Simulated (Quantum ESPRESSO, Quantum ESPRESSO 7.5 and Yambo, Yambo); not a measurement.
# HfS2 (1T monolayer): Bethe-Salpeter spectra with Yambo

Wanted: excitons and ε₂ of HfS2 (1T monolayer), with cost.

Program: Quantum ESPRESSO 7.5 and Yambo 5.3.0. Level of theory: PBE and many-body steps on it, plane waves. Results are calculated unless marked as measured.

### Step 1. Set-up

The cell holds 3 atoms: 1 Hf and 2 S. Its edges and angles: a = 3.654 Å, b = 3.654 Å, c = 16.000 Å, α = 90.0°, β = 90.0°, γ = 120.0°. It derives from  ([{'formula': 'HfS2', 'spacegroup': 164, 'source': 'prototype of the bulk crystal'}]). Vacuum lies along c.

The structure was relaxed with PBE. The runs that relaxed it are not among those shown. Spin-orbit coupling is left out unless a step names it.

### Step 2. Empty states on the mesh, 6×6×1 mesh, 138 bands

This step: Quantum ESPRESSO 7.5; DFT, PBE, plane waves, norm-conserving pseudopotentials.

The sums over transitions need many empty states on a uniform mesh; this step solves for them.

Input file pw.in:

```
&control
  calculation = 'nscf'
  prefix = 'x'
  outdir = 'o'
  pseudo_dir = 'pseudo'
/
&system
  ibrav = 0
  nat = 3
  ntyp = 2
  ecutwfc = 50.0
  nbnd = 138
  force_symmorphic = .true.
/
&electrons
  conv_thr = 1e-9
  electron_maxstep = 80
  diago_full_acc = .true.
  diago_thr_init = 5e-6
/
ATOMIC_SPECIES
  Hf 178.49 Hf.upf
  S 32.06 S.upf
CELL_PARAMETERS angstrom
  3.6538056878 0.0000000000 0.0000000000
  -1.8269028439 3.1642885461 0.0000000000
  0.0000000000 0.0000000000 16.0000000000
ATOMIC_POSITIONS crystal
  Hf 0.0000000000 0.0000000000 0.5000000000
  S 0.3333333333 0.6666666667 0.5901837050
  S 0.6666666667 0.3333333333 0.4098162950
K_POINTS automatic
  6 6 1 0 0 0
```

Started as:

```bash
OMP_NUM_THREADS=1 mpirun -n 16 pw.x -nk 4 -in pw.in > pw.out
```

The log of the run:

```text
Program PWSCF v.7.5 starts

     This program is part of the open-source Quantum ESPRESSO suite
     for quantum simulation of materials; please cite
         "P. Giannozzi et al., J. Phys.:Condens. Matter 21 395502 (2009);
         "P. Giannozzi et al., J. Phys.:Condens. Matter 29 465901 (2017);
         "P. Giannozzi et al., J. Chem. Phys. 152 154105 (2020);
     in publications or presentations arising from this work. More details at

     Atomic positions and unit cell read from directory:
     o/x.save/

     Message from routine setup:
[...]
k = 0.0000 0.3849 0.0000 (  7434 PWs)   bands (ev):

[...]
26.7692  27.4649  27.5388  27.6686  27.8747  28.4083  28.8362  29.0890
     [... 6 further rows ...]
    41.1121  41.2986  41.3488  41.5404  42.4613  42.5126  42.7632  42.7730
    43.4804  43.5617

          k = 0.0000-0.5774 0.0000 (  7462 PWs)   bands (ev):

     [... further k-points ...]

     highest occupied, lowest unoccupied level (ev):    -1.5117   -0.1655

     XML data file, pseudopotentials, collected wavefunctions

=------------------------------------------------------------------------------=
   JOB DONE.
=------------------------------------------------------------------------------=
```

Elapsed: 6.8 s, on 16 MPI ranks of Intel Xeon 6975P-C (Granite Rapids), shared host; peak memory 1.2 GiB; 75 s of CPU time.

Numbers from this step:

| Property | Result |
| --- | --- |
| gap | 1.346 eV |
| k of the valence top | 0, 0, 0 |
| k of the conduction bottom | 0, -0.5, 0 |
| least direct gap | 2.103 eV |
| k points computed | 7 |
| lowest point of the top converged band, above the valence top | 43.94 eV |

On this mesh the gap is 1.346 eV.

The density comes from a self-consistent run that is not shown.

### Step 3. Conversion and set-up

This step: Yambo 5.3.0; conversion and set-up on PBE, plane waves, norm-conserving pseudopotentials.

The states are converted to the many-body program's format and the q mesh is built.

Started as:

```bash
(cd o/x.save; p2y > p2y.log; mv SAVE ../..); yambo > setup.log
```

The log of the run:

```text
 Yambo, version 5.3.0

 [02] CORE Variables Setup
 =========================

  [02.01] Unit cells
  ==================

  Cell kind             :  HCP
  Atoms in the cell     :  Hf  S
  number of Hf atoms    :  1
  number of S  atoms    :  2

  List of atomic masses
  Mass of Hf    :  178.4900
  Mass of S     :  32.06000

  List of atomic coordinates    : [cc]
  Hf1       :   0.00000   0.00000  15.11781  order 1
  S1       : -0.34523E-09   3.9864       17.845      order 2
  S2       :   3.45235   1.99321  12.39105  order 3

[...]
BZ  Q-points                                      :   36

 K/Q-points units:
 rlu = crystal or reduced units; cc = cartesian coordinates; iku = interal k-units

 Q [1]          [rlu]:  0.000000  0.000000  0.000000
 Q [2]          [rlu]: -0.90963E-17  0.16667       0.0000
 Q [3]          [rlu]: -0.18193E-16  0.33333       0.0000
 Q [4]          [rlu]:  0.27289E-16 -0.50000       0.0000
 Q [5]          [rlu]:  0.166667  0.166667  0.000000
 Q [6]          [rlu]:  0.166667  0.333333  0.000000
 Q [7]          [rlu]:  0.333333  0.333333  0.000000

  [03.01] X indexes
  =================

   [03.01.01] Sigma indexes
   ========================

 [06] Game Over & Game summary
```

### Step 4. Screening and self-energy, 6×6×1 mesh, 138 bands, screening to 129.3 eV

Now the one-shot GW correction: screening in the RPA, then the self-energy of the levels asked for.

This step: G0W0 on PBE, plane waves, norm-conserving pseudopotentials.

Input file gw1.in:

```
HF_and_locXC
gw0
dyson
ppa
em1d
rim_cut
rim_w
RandQpts= 3000000
RandGvec= 100 RL
CUTGeo= "slab z"
RandGvecW= 9 RL
EXXRLvcs= 50 Ry
VXCRLvcs= 200 Ry
Chimod= "HARTREE"
% BndsRnXp
 1 | 138 |
%
NGsBlkXp= 9.5 Ry
% LongDrXp
 1 | 1 | 0 |
%
% GbndRnge
 1 | 138 |
%
DysSolver= "n"
ExtendOut
PPAPntXp= 27.21138 eV
% QPkrange
 1 | 1 | 11 | 14 |
 4 | 4 | 11 | 14 |
%
```

Started as:

```bash
OMP_NUM_THREADS=2 mpirun -n 8 yambo -F gw1.in -J gw1 -C gw1 > gw1.log
```

The log of the run:

```text
 Yambo, version 5.3.0

 [02] CORE Variables Setup
 =========================

  [... cell, symmetries and grids as in the set-up ...]

  [02.05] Energies & Occupations
  ==============================

  [X] === General ===
  [X] Electronic Temperature                        :  0.000000  0.000000 [eV K]
  [X] Bosonic    Temperature                        :  0.000000  0.000000 [eV K]
  [X] Finite Temperature mode                       : no
  [X] El. density                                   :  0.12974E+24 [cm-3]
[...]
QP @ state[ 1 ] b range                          :  11  14
  QP @ state[ 2 ] K range                          :   4   4
  QP @ state[ 2 ] b range                          :  11  14
  GF energies kind                                 : Perdew, Burke & Ernzerhof(X)+Perdew, Burke & Ernzerhof(C)
  GF WF`s kind                                     : Perdew, Burke & Ernzerhof(X)+Perdew, Burke & Ernzerhof(C)
  Xs energies kind                                 : Perdew, Burke & Ernzerhof(X)+Perdew, Burke & Ernzerhof(C)
  Xs WF`s kind                                     : Perdew, Burke & Ernzerhof(X)+Perdew, Burke & Ernzerhof(C)

 [14] Game Over & Game summary
```

This step gave:

| Quantity | Value |
| --- | --- |
| G0W0 gap on the points computed | 2.995 eV |
| starting gap on the mesh | 1.346 eV |
| k of the valence top | 0, 0, 0 |
| k of the conduction bottom | 0, -0.5, 0 |
| least direct G0W0 gap on the computed points | 3.994 eV |

The gap on the mesh goes from 1.35 eV to 2.99 eV, a correction of +1.65 eV.

The gap opens by 1.649 eV; the next steps shift the empty bands rigidly by 1.891 eV, the correction at the start's least direct gap. The exciton steps add spin-orbit coupling, which this shift does not hold.

### Step 5. Empty states on the mesh, 6×6×1 mesh, 68 bands

This step: Quantum ESPRESSO 7.5; DFT, PBE with spin-orbit coupling, plane waves, norm-conserving pseudopotentials.

Changes to pw.in since step 2:

```diff
@@ -11,4 +11,6 @@
   ecutwfc = 50.0
-  nbnd = 138
+  nbnd = 68
   force_symmorphic = .true.
+  noncolin = .true.
+  lspinorb = .true.
 /
```

Started as:

```bash
OMP_NUM_THREADS=1 mpirun -n 16 pw.x -nk 4 -in pw.in > pw.out
```

The log of the run:

```text
[banner, memory and clock lines left out]
Program PWSCF v.7.5 starts

     Atomic positions and unit cell read from directory:
     o/x.save/

     Message from routine setup:
     using ibrav=0 with symmetry is DISCOURAGED, use correct ibrav instead

     bravais-lattice index     =            0
     lattice parameter (alat)  =       6.9047  a.u.
     unit-cell volume          =    1248.3550 (a.u.)^3
     number of atoms/cell      =            3
     number of atomic types    =            2
     number of electrons       =        24.00
[...]
13.0658  13.0658  14.8385  14.8386

          k = 0.0000 0.1925 0.0000 (  7451 PWs)   bands (ev):

[...]
13.8385  13.8385  14.4468  14.4469

          k = 0.0000 0.3849 0.0000 (  7434 PWs)   bands (ev):

[...]
9.5234   9.5234   9.8195   9.8195   9.9977   9.9977  10.3883  10.3883
    11.0600  11.0600  11.6565  11.6565  11.8942  11.8942  12.0101  12.0101
    12.1714  12.1714  13.2316  13.2316

          k = 0.0000-0.5774 0.0000 (  7462 PWs)   bands (ev):

     [... further k-points ...]

     highest occupied, lowest unoccupied level (ev):    -1.4427   -0.1605

     XML data file, pseudopotentials, collected wavefunctions
```

Wall time 6.4 s (16 MPI ranks); peak memory 1.3 GiB; 71 s of CPU time.

Numbers from this step:

```
gap                                                           : 1.282 eV
k of the valence top                                          : 0, 0, 0
k of the conduction bottom                                    : 0, -0.5, 0
least direct gap                                              : 2.011 eV
k points computed                                             : 7
lowest point of the top converged band, above the valence top : 13.48 eV
```

On this mesh the gap is 1.282 eV.

The density comes from a self-consistent run that is not shown, made with spin-orbit coupling and fully relativistic files.

### Step 6. Conversion and set-up

This step: Yambo 5.3.0; conversion and set-up on PBE with spin-orbit coupling, plane waves, norm-conserving pseudopotentials.

Started as:

```bash
(cd o/x.save; p2y > p2y.log; mv SAVE ../..); yambo > setup.log
```

The log of the run:

```text
 Yambo, version 5.3.0

 [02] CORE Variables Setup
 =========================

  [02.01] Unit cells
  ==================

  Cell kind             :  HCP
  Atoms in the cell     :  Hf  S
  number of Hf atoms    :  1
  number of S  atoms    :  2

  List of atomic masses
  Mass of Hf    :  178.4900
  Mass of S     :  32.06000

  List of atomic coordinates    : [cc]
  Hf1       :   0.00000   0.00000  15.11781  order 1
  S1       : -0.34523E-09   3.9864       17.845      order 2
  S2       :   3.45235   1.99321  12.39105  order 3

[...]
BZ  Q-points                                      :   36

 K/Q-points units:
 rlu = crystal or reduced units; cc = cartesian coordinates; iku = interal k-units

 Q [1]          [rlu]:  0.000000  0.000000  0.000000
 Q [2]          [rlu]: -0.90963E-17  0.16667       0.0000
 Q [3]          [rlu]: -0.18193E-16  0.33333       0.0000
 Q [4]          [rlu]:  0.27289E-16 -0.50000       0.0000
 Q [5]          [rlu]:  0.166667  0.166667  0.000000
 Q [6]          [rlu]:  0.166667  0.333333  0.000000
 Q [7]          [rlu]:  0.333333  0.333333  0.000000

  [03.01] X indexes
  =================

   [03.01.01] Sigma indexes
   ========================

 [06] Game Over & Game summary
```

(Part 1 of 4 ends here.)

[Paths, hosts, dates, memory and timing lines, banners, echoed tables and standing remarks are left out of the program output.]

[Logs are printed without paths, hosts, clocks, repeated set-up lines and the standing remarks that a program may print on its own settings, such as how far it seeks lower states.]

[Runs of the session that timed out or met a known fault of the program may be left out.]

[Hosts, paths, dates, database ids (printed as entryN), source tags and the programs' standing remarks are cut or masked in the printed files.]
